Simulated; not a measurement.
# Photoemission of C(111) with CHF2 on 25 % of the top atoms and H on the rest, part 2 of 3

Wanted: the XPS lines and the band structure of C(111) with CHF2 on 25 % of the top atoms and H on the rest.

DFT, PBE, plane-wave PAW, default files, scalar-relativistic.

So far, gap on the k-mesh (eV): step 2 (relaxing the atoms) 2.93.

### Step 3. Bands by layer

The main run: bands along the zone's path, each state's share in the top and middle regions, the DOS and the planar potential. The cell holds 4 small cells, so the bands are unfolded.

File input.yaml:

```yaml
crystal:
  lattice:
    - [5.044499777, 0.0, 0.0]
    - [2.5222498885, 4.3686649563, 0.0]
    - [0.0, 0.0, 21.6679089229]
  atoms:
    - { symbol: F, position: [0.1599771118, 0.1079060167, 0.6936190076] }
    - { symbol: F, position: [0.7322221562, 0.1074190198, 0.6936328635] }
    - { symbol: H, position: [0.1325229271, 0.7354423807, 0.6785600193] }
    - { symbol: C, position: [0.0125050722, -0.0249599389, 0.6639556304] }
    - { symbol: H, position: [0.5021052683, -0.0042839056, 0.6361623764] }
    - { symbol: H, position: [-0.002975817, 0.4990377469, 0.63733834] }
    - { symbol: H, position: [0.5039439902, 0.4989582738, 0.6373386563] }
    - { symbol: C, position: [-0.0007987738, 0.0015871838, 0.5906740722] }
    - { symbol: C, position: [0.5005660437, -0.00117804, 0.586180646] }
    - { symbol: C, position: [-0.0003748334, 0.5005407842, 0.5868390768] }
    - { symbol: C, position: [0.4998212369, 0.5005187163, 0.586839956] }
    - { symbol: C, position: [0.8332604492, 0.3334438438, 0.5652245292] }
    - { symbol: C, position: [0.333441281, 0.333100008, 0.564217632] }
    - { symbol: C, position: [0.8335664778, 0.8335373176, 0.5647991981] }
    - { symbol: C, position: [0.332885165, 0.8335121596, 0.56479912] }
    - { symbol: C, position: [0.8341969583, 0.3316009635, 0.4933660297] }
    - { symbol: C, position: [0.3331896646, 0.3336004543, 0.4928991829] }
    - { symbol: C, position: [0.8347420467, 0.8340927782, 0.4932071609] }
    - { symbol: C, position: [0.3311565266, 0.8340859572, 0.4932086666] }
    - { symbol: C, position: [0.1665239569, 0.1666352992, 0.46931693] }
    - { symbol: C, position: [0.6668274067, 0.1666430783, 0.4693172397] }
    - { symbol: C, position: [0.1666237169, 0.6667438986, 0.4691727124] }
    - { symbol: C, position: [0.6666687876, 0.6666498496, 0.4698485443] }
    - { symbol: C, position: [0.166666667, 0.166666667, 0.398047275] }
    - { symbol: C, position: [0.666666667, 0.166666667, 0.398047275] }
    - { symbol: C, position: [0.166666667, 0.666666667, 0.398047275] }
    - { symbol: C, position: [0.666666667, 0.666666667, 0.398047275] }
    - { symbol: C, position: [0.0, 0.0, 0.374286233] }
    - { symbol: C, position: [0.5, 0.0, 0.374286233] }
    - { symbol: C, position: [0.0, 0.5, 0.374286233] }
    - { symbol: C, position: [0.5, 0.5, 0.374286233] }
    - { symbol: H, position: [0.0, 0.0, 0.323058401] }
    - { symbol: H, position: [0.5, 0.0, 0.323058401] }
    - { symbol: H, position: [0.0, 0.5, 0.323058401] }
    - { symbol: H, position: [0.5, 0.5, 0.323058401] }
kpoints:
  mp_grid: { grid: [6, 6, 1] }
scf:
  occupations: { method: fermi_dirac, width: 0.02 }
  n_extra_bands: 25
hamiltonian:
  xc: pbe
  pseudopotentials: { kind: paw }
output:
  forces: true
  write_potential: true
  volumetric_format: []
  dos:
    projected:
      site_lists:
        adsorbate: [3, 0, 1, 2, 4, 5, 6]
        layer_1: [7, 8, 9, 10]
        layer_2: [11, 12, 13, 14]
        layer_3: [15, 16, 17, 18]
        middle: [19, 20, 21, 22]
        other_layers: [23, 24, 25, 26, 27, 28, 29, 30, 31, 32, 33, 34]
    de: 0.05
    e_range: [-30, 12]
    method: { smearing: { sigma: 0.12, scheme: gaussian } }
  eigenstates:
    kpoints:
      - [0.33333333, -0.33333333, 0.0]
      - [0.25, -0.375, 0.0]
      - [0.16666667, -0.41666667, 0.0]
      - [0.08333333, -0.45833333, 0.0]
      - [0.0, 0.5, 0.0]
      - [-0.08333333, 0.45833333, 0.0]
      # [... 29 more points ...]
      - [0.25, 0.5, 0.0]
      - [0.29166667, -0.41666667, 0.0]
    e_range: [-8.0, 6.0]
    unfold:
      supercell_matrix: [[2, 0, 0], [0, 2, 0], [0, 0, 1]]
      layers:
        axis: 3
        edges: [0.138454, 0.426097, 0.426197, 0.573703, 0.573803, 0.878234]
efield:
  axis: 3
  dipole_correction: true
```

Command:

```
$ dft run input.yaml --threads 8 --pin off --max-ram 24576MiB --backend cpu --events-out ev --progress --plain --runs-dir out
```

Numbers of over 12 decimals in the logs are rounded to 6 here.

What it wrote:

```text
[...]
Crystal: 35 atoms, lattice volume = 477.512 Å³
Basis set: ecut = 420 eV, 9415 PW (Γ), exchange–correlation on 72×72×300 points (8 copies of the dense FFT grid, shifted against one another)
Bands: 86, of which v1, the nominal top of the filled ones, is band 61 counted from 1 (60 counted from 0)
Symmetry: 1 space group operations
[...]
k-points: 20 of 36 (time reversal used)
[...]
SCF iter   1: F=—  HF=-8014.495443 eV  |F-HF|=—  |Δ(HF+E_count)|=         —  Δρ=3.76e-3  dr2=1.35e-1  ethr=1.77e-3  p=-0.063 e·Å  D=-2.37e-2 V/Å  ΔV_dip=0.51 eV  dr2_dipole=1.27e-2  V_vac-E_F(+/−)=3.39/2.88 eV  ⟨swp⟩=15.8  Hψ=14086  notcnv=0  defer=159
[...]
SCF iter   8: F=-8014.475720 eV  HF=-8014.475720 eV  |F-HF|=1.73e-8  |Δ(HF+E_count)|=   9.26e-8  Δρ=3.31e-6  dr2=3.44e-8  ethr=8.20e-11  p=-0.153 e·Å  D=-5.79e-2 V/Å  ΔV_dip=1.25 eV  dr2_dipole=7.06e-11  V_vac-E_F(+/−)=3.51/2.25 eV  ⟨swp⟩=29.9  Hψ=19630  notcnv=0
SCF 1 converged in 8 iterations: F = -8014.475720 eV  dr2 = 3.44e-8
[...]
NSCF: frozen V_eff on 37 k-points
efield: sawtooth ramp at fractional position 0.9583 (kept from the solve that this one continues, or follows in the run), width 0.1000; the density the first Hamiltonian is built on has a dipole p = -0.153 e·Å; the dipole correction subtracts the counter field D = -5.79e-2 V/Å, which shifts the + side's vacuum level by +1.25 eV against the − side's; the planar-averaged density in the ramp window peaks in size at 3.6e-6 e/Å³
[...]
SCF converged after 8 iterations
Free energy (F): -8014.475720 eV
[...]
Internal energy: -8014.475720 eV  (E = F + TS)
E sigma→0 (E₀):  -8014.475720 eV
Fermi energy:    2.916836 eV
Dipole field:    D = -0.057875 V/Å  (p = -0.152727 e·Å, saw-weighted, corrected)
Work function:   Φ+ = 3.5069 eV   Φ− = 2.2532 eV
[...]
--- Forces (eV/Å), atoms counted from 1 ---
  atom   1  F      0.00065439     0.00024543     0.00152051
  atom   2  F     -0.00043386     0.00057203     0.00037147
  atom   3  H     -0.00052890    -0.00224363    -0.00105261
  atom   4  C      0.00039685     0.00224245    -0.00324200
  atom   5  H      0.00029332    -0.00148520    -0.00075856
  atom   6  H     -0.00034267     0.00062811     0.00146742
  atom   7  H      0.00100633     0.00073856     0.00265882
  atom   8  C     -0.00164323    -0.00077685    -0.00097273
  atom   9  C      0.00134738    -0.00260103     0.00294128
  atom  10  C     -0.00144317     0.00387037     0.00014728
  atom  11  C      0.00132727     0.00303085    -0.00071951
  atom  12  C      0.00284562    -0.00459951     0.00076315
  atom  13  C     -0.00210249    -0.00134924     0.00033632
  atom  14  C      0.00121916    -0.00076528    -0.00040740
  atom  15  C     -0.00130741     0.00214733     0.00001112
  atom  16  C     -0.00099377     0.00017676    -0.00092813
  atom  17  C      0.00092972    -0.00029286    -0.00457168
  atom  18  C      0.00008077    -0.00002083     0.00119123
  atom  19  C     -0.00039125    -0.00079392    -0.00021612
  atom  20  C     -0.00109994    -0.00008973     0.00057019
  atom  21  C      0.00098499    -0.00095879    -0.00059120
  atom  22  C     -0.00046527     0.00142906    -0.00010275
  atom  23  C      0.00063186    -0.00007955     0.00114978
  atom  24  C     -0.03587114    -0.00578130    -0.92597355
  atom  25  C      0.03544575    -0.00532354    -0.92589032
  atom  26  C     -0.00011755     0.02213885    -0.98174483
  atom  27  C     -0.00033987    -0.00937740    -0.73114497
  atom  28  C     -0.00003044     0.00003458     0.74066915
  atom  29  C      0.00003044     0.00150168     0.80760251
  atom  30  C      0.00214522    -0.00101953     0.78934913
  atom  31  C     -0.00214563    -0.00106532     0.78912156
  atom  32  H     -0.00002204     0.00061260     0.10760516
  atom  33  H     -0.00001764    -0.00417048     0.11087881
  atom  34  H     -0.00489259     0.00176397     0.11010217
  atom  35  H      0.00484902     0.00179569     0.11006875
  max |Σ_I F_I| component: 2.09e-4 eV/Å
--- Band table (eV; the first three rows and the last of 20) ---
  k-point 0: bands = [... 57 lower, 0.3839, 0.3861, 1.4449, 1.4461, 4.3743, 5.3893, 5.9878, 6.5306, ... 21 higher]
  k-point 1: bands = [... 57 lower, 0.0748, 0.2179, 0.7338, 1.1865, 4.5371, 5.5590, 6.1698, 6.5729, ... 21 higher]
  k-point 2: bands = [... 57 lower, -0.8949, -0.6652, 0.0325, 0.5312, 5.0157, 6.0045, 6.5513, 6.6834, ... 21 higher]
  k-point 19: bands = [... 57 lower, -0.4142, -0.3539, -0.2568, -0.2148, 5.7511, 5.7699, 6.1161, 6.6853, ... 21 higher]
```

Wall time 62 s (8 threads of Arm Neoverse V2, shared host); peak memory 2.8 GiB; 8.2 min of CPU time.

In the SCF lines HF is the Harris–Foulkes energy and dr2 the Hartree energy of the density residual, in eV; the loop may stop once dr2 is under the threshold and the program's other checks hold. Hψ counts applications of the Hamiltonian.

This step gave:

| Item | Value |
| --- | --- |
| Fermi energy | 2.917 eV |
| gap on the k-mesh | 2.928 eV |
| zero of energy | valence-band maximum |
| share of occupied states in no projected shell | 0.0039 of the occupied states in the window |
| ionisation potential, upper face | 4.978 eV |
| upper vacuum level less the lowest empty level (Kohn–Sham affinity) | 2.049 eV |

A(k,E), total over k along the path and E. Zero: valence-band maximum.

Values in eV⁻¹, 12 rows by 16 columns, each cell a mean:
```
0.94 1.08 0.77 1.49 2.03 1.93 2.59 2.27 1.52 1.73 1.38 1.61 1.34 1.14 0.81 0.96
0.31 0.45 0.86 0.67 1.06 1.16 1.09 1.09 1.32 1.26 1.29 1.12 1.34 0.66 0.36 0.27
0.11 0.08 0.14 0.78 0.94 1.12 1.30 1.30 0.92 1.04 0.63 0.31 0.21 0.15 0.13 0.13
0.02 0.02 0.02 0.06 0.44 0.86 0.93 0.90 0.79 0.19 0.05 0.04 0.04 0.03 0.02 0.02
0.01 0.01 0.01 0.03 0.05 0.11 0.21 0.17 0.08 0.04 0.03 0.02 0.02 0.02 0.01 0.01
0.01 0.01 0.02 0.03 0.05 0.09 0.17 0.14 0.07 0.04 0.03 0.02 0.02 0.02 0.01 0.01
0.01 0.01 0.02 0.04 0.12 0.82 1.67 1.43 0.41 0.08 0.04 0.03 0.03 0.02 0.02 0.01
0.03 0.03 0.08 0.49 1.03 2.15 2.49 2.41 1.75 1.04 0.18 0.08 0.07 0.05 0.03 0.03
0.05 0.11 0.67 0.52 1.51 1.89 1.60 1.76 1.75 1.18 1.48 1.11 0.62 0.23 0.09 0.05
0.33 0.82 0.65 1.69 1.94 1.44 0.60 0.80 1.80 1.75 1.27 1.11 1.31 1.44 0.84 0.30
2.17 1.44 1.56 1.71 1.63 0.61 0.58 0.57 1.08 1.46 1.50 1.60 1.60 1.34 1.22 2.07
1.36 1.24 1.73 1.52 1.26 0.65 0.50 0.54 0.78 1.37 1.16 1.52 1.61 1.83 2.19 1.52
```
Columns: k along the path (Å⁻¹) from 0 to 3.93; rows upwards: E (eV) from -6.23 to 7.17.

A(k,E), top over k along the path and E. Zero: valence-band maximum.

Ten even steps from '_' (0.00 eV⁻¹) to '@' (0.93 eV⁻¹), each cell a mean:
```
==--==------**%%##++**%%@@@@##====**##****++++++==--::::--==
--::::....::--++**++==========++##++==------::::::::::--==--
....::--::....::--==++======++++--------::::------::::......
::----==++++++--::::::::----::::--====------------::::::--::
____________..==****==::::::==****==--::....________....____
__________________..++##%%##**::..__________________________
____________________________________________________________
____________________________________________________________
____________________________________________________________
____________________________________________________________
____________________________________________________________
______________________..--::________________________________
__________________..::--::::--..____________________________
______________..::--++##@@@@**==--..________________________
__________..::..::==++==----++++--==--..____________________
________..::__..--====--::--==--==::::==--..________________
______::..__..--------::....::==------..::======--::________
....::::::--********==::::::--==++**==++--::....::----::....
::--------======++==----::----==++======++++====--::--====::
##****++++++++====::::--====--::--==--====++####%%##==--++##
####****##%%##%%##++==--::--==++************++====**####%%%%
**++--++**==**++==--==------------++++====++**++****@@%%****
```
Columns: k along the path (Å⁻¹) from 0 to 3.93; rows upwards: E (eV) from -6.23 to 7.17.

A(k,E), middle over k along the path and E. Zero: valence-band maximum.

Ten even steps from '0' (0.00 eV⁻¹) to '9' (1.44 eV⁻¹), each cell a mean:
```
223111345569996211222222221112
110100011122322332112322431111
000000000000000012332356410000
000000000000000000122221100000
000000000000000000000000000000
000000000000000000000000000000
000000000000000000000000000000
000000000000000000000000000000
000000000000000000000000000000
000000000000000000000000000000
000000000000000000000000000000
000000000013751000000000000000
000000000256356410000000000000
000000024577886652000000000000
000001323655755546510000000000
000023124559798532475210000000
000220154472014762214777520000
003211555641113467232112354200
232225544611111445733322123441
964245435200000133355322221249
333454244100000142323666433353
121231242000000014121232456521
```
Columns: k along the path (Å⁻¹) from 0 to 3.93; rows upwards: E (eV) from -6.23 to 7.17.

A(k,E), bottom over k along the path and E. Zero: valence-band maximum.

Ten even steps from '0' (0.00 eV⁻¹) to '9' (1.39 eV⁻¹), each cell a mean:
```
335311334435654212334555322223
001341021222222232214532322110
000034112111111112234222200000
000003500211111210252110000000
000000261012221003620000000000
000000026300000165100000000000
000000001575456720000000000000
000000000012431000000000000000
000000000000000000000000000000
000000000000000000000000000000
000000000000000000000000000000
000000000002541000000000000000
000000000144344200000000000000
000000012357996431000000000000
000000113554335634310000000000
000011024542223442243100000000
000110143320001343312444310000
001111545421111234343111232100
122224344211111243324444212331
754234332100000013222233441146
432343232110000122222232244344
121332321000000002221222236521
```
Columns: k along the path (Å⁻¹) from 0 to 3.93; rows upwards: E (eV) from -6.23 to 7.17.

Peaks of A(k,E) at the labelled points: for each region the eleven nearest the zero at most, each over 6 % of that point's highest, less those above the energy where the solved bands run out; weight and spread sum the levels within three half widths or 0.3 eV, so near peaks share levels. Peaks of the spectral function, the first 40 of 94 rows:

```csv
point,weight on,E (eV),A (1/eV),weight near the peak,rms spread of levels (eV)
K,total,-5.53,1.616,1.73,0.309
K,total,-4.89,4.664,3.441,0.204
K,total,-4.55,2.421,2.679,0.166
K,total,4.91,0.466,0.203,0.025
K,total,5.45,0.364,0.132,0
K,total,6.15,0.518,0.169,0
K,total,6.67,1.284,0.551,0.07
K,top,-5.73,0.873,0.725,0.208
K,top,-5.55,0.867,0.796,0.253
K,top,-5.15,0.769,0.798,0.274
K,top,-4.89,0.883,0.791,0.25
K,top,-4.53,0.677,0.563,0.188
K,top,-3.73,0.222,0.154,0.177
K,top,-1.77,0.054,0.024,0.067
K,top,4.91,0.4,0.181,0.025
K,top,5.45,0.28,0.108,0
K,top,6.15,0.348,0.13,0
K,top,6.65,0.635,0.289,0.059
K,middle,-4.89,2.406,1.471,0.156
K,middle,6.67,0.388,0.168,0.068
K,bottom,-5.51,0.427,0.59,0.273
K,bottom,-4.89,1.372,1.178,0.221
K,bottom,-4.55,0.84,0.774,0.172
Γ,total,-5.81,0.791,0.33,0.081
Γ,total,-5.15,0.786,0.516,0.154
Γ,total,-4.87,0.841,0.7,0.209
Γ,total,-3.85,1.396,0.635,0.076
Γ,total,-1.99,4.443,1.996,0.003
Γ,total,-1.09,6.107,2.924,0.034
Γ,total,-0.01,4.383,1.995,0.001
Γ,total,2.93,2.213,0.996,0
Γ,total,3.95,1.871,0.774,0
Γ,total,4.55,2.273,0.964,0
Γ,total,5.41,2.028,1.007,0.131
Γ,top,-5.81,0.551,0.24,0.078
Γ,top,-4.87,0.666,0.456,0.175
Γ,top,-3.85,0.608,0.278,0.082
Γ,top,-3.19,0.173,0.091,0.136
Γ,top,-2.95,0.175,0.091,0.136
Γ,top,-1.99,0.614,0.261,0.003
```

The DOS has structure finer than the step of the table below, so its rows give means over 1 eV, whole bins alone (the curve runs from -28.5 to 7.90 eV). Peaks (eV: height): total -5.9: 16.2, -5.1: 14.9, 6.8: 14.4, 7.6: 18.1; C 2p -5.9: 11.3, -4.8: 11.3, -4.1: 11.4, -2.8: 9.75; F 2p -9.0: 4.09, -5.6: 4.56, -5.1: 3.43, -3.7: 1.63; C 2s -15.9: 3.58, -15.6: 3.57, -14.6: 4.93, -10.9: 3.52; H 1s -5.1: 1.25, -4.4: 1.20, 4.9: 1.37, 5.8: 1.16.

The DOS by E, zero at the valence-band maximum; means over each step; values in states/eV/cell:

```csv
E (eV),total,C 2p,F 2p,C 2s,H 1s,F 2s
-28,3.2e-4,2.4e-5,1.1e-5,4.1e-5,6.1e-6,2.4e-4
-27,2.00,0.148,0.0721,0.259,0.0353,1.48
-26,1.34,0.170,0.0127,1.1e-4,0.00548,1.15
-25,0.658,0.0828,0.00636,4.8e-5,0.00225,0.565
-24,0,0,0,0,0,0
-23,0,0,0,0,0,0
-22,0,0,0,0,0,0
-21,0.0299,0.00299,5.8e-6,0.0257,9.6e-4,2.4e-5
-20,1.04,0.201,1.9e-4,0.803,0.0259,8.3e-4
-19,1.66,0.484,6.8e-4,1.11,0.0476,0.00251
-18,2.57,0.875,0.00178,1.60,0.0740,0.00501
-17,2.98,1.10,0.00387,1.77,0.0806,0.00722
-16,4.54,1.70,0.0118,2.65,0.137,0.0151
-15,4.27,1.60,0.0255,2.47,0.130,0.0186
-14,3.70,1.38,0.0861,2.02,0.154,0.0461
-13,3.95,1.48,0.281,1.82,0.233,0.123
-12,4.40,2.49,0.152,1.46,0.220,0.0478
-11,6.22,3.84,0.222,1.77,0.300,0.0352
-10,4.72,2.86,0.206,1.36,0.242,0.0223
-9,8.01,3.88,2.35,1.05,0.518,0.146
-8,7.48,5.55,0.375,0.923,0.568,0.00934
-7,7.66,5.76,0.602,0.766,0.485,0.00457
-6,12.8,8.72,2.61,0.719,0.699,0.00415
-5,12.4,8.54,2.42,0.539,0.817,0.00457
-4,11.9,9.36,1.01,0.440,1.03,0.00329
-3,8.56,7.74,0.226,0.181,0.387,0.00147
-2,5.56,5.06,0.0820,0.0994,0.299,0.00145
-1,3.13,2.78,0.0554,0.0596,0.215,0.00166
0,0.447,0.444,3.2e-4,2.7e-4,2.6e-4,2.5e-5
1,0,0,0,0,0,0
2,0,0,0,0,0,0
3,0.731,0.0910,2.5e-4,0.0321,0.154,7.9e-5
4,2.26,0.444,0.0388,0.146,0.468,0.0237
5,5.68,1.70,0.239,0.640,0.786,0.0785
6,8.80,2.78,0.150,1.51,0.760,0.0403
7,13.0,5.08,0.228,1.80,0.802,0.0509
```

Simulated valence spectra by photon energy, shown to 13 eV, since a deeper line would dwarf them at some energies; the 100 % can be that line's tail at the edge; this run's widths, added to any smearing of the DOS itself: Gaussian 0.3 eV, Lorentzian 0.05 eV plus 0.03 an eV of depth. The intensity by binding energy, zero at the valence-band maximum; values in % of the maximum within 13 eV:

```csv
binding energy (eV),21.2 eV,40.8 eV,1486.7 eV,8047.8 eV,9251.7 eV
-1,0.624,0.485,0.604,0.637,0.633
0,4.67,2.54,1.26,0.935,0.912
1,19.7,10.9,5.00,3.46,3.36
2,40.8,22.7,9.92,6.68,6.47
3,65.2,37.3,16.7,10.6,10.2
4,87.6,60.0,36.6,24.4,23.6
5,96.1,90.0,65.8,39.2,37.5
6,95.5,85.5,67.4,45.7,44.2
7,56.0,40.8,41.1,38.0,37.4
8,52.7,37.0,44.6,46.2,45.8
9,62.1,74.5,99.1,98.1,97.1
10,32.1,25.4,58.5,70.0,69.8
11,30.1,26.5,67.9,83.1,82.8
12,-,16.6,51.2,64.3,64.2
```

(Part 2 of 3 ends here.)

[Logs are printed without paths, hosts, clocks, repeated set-up lines and the standing remarks that a program may print on its own settings, such as how far it seeks lower states.]

[Hosts, paths, dates, database ids (printed as entryN), source tags and the programs' standing remarks are cut or masked in the printed files.]

[Maps of the electrostatic potential energy from the program leave out the sawtooth potential of an applied field or a dipole correction, so their vacuum need not be flat; work functions include it.]
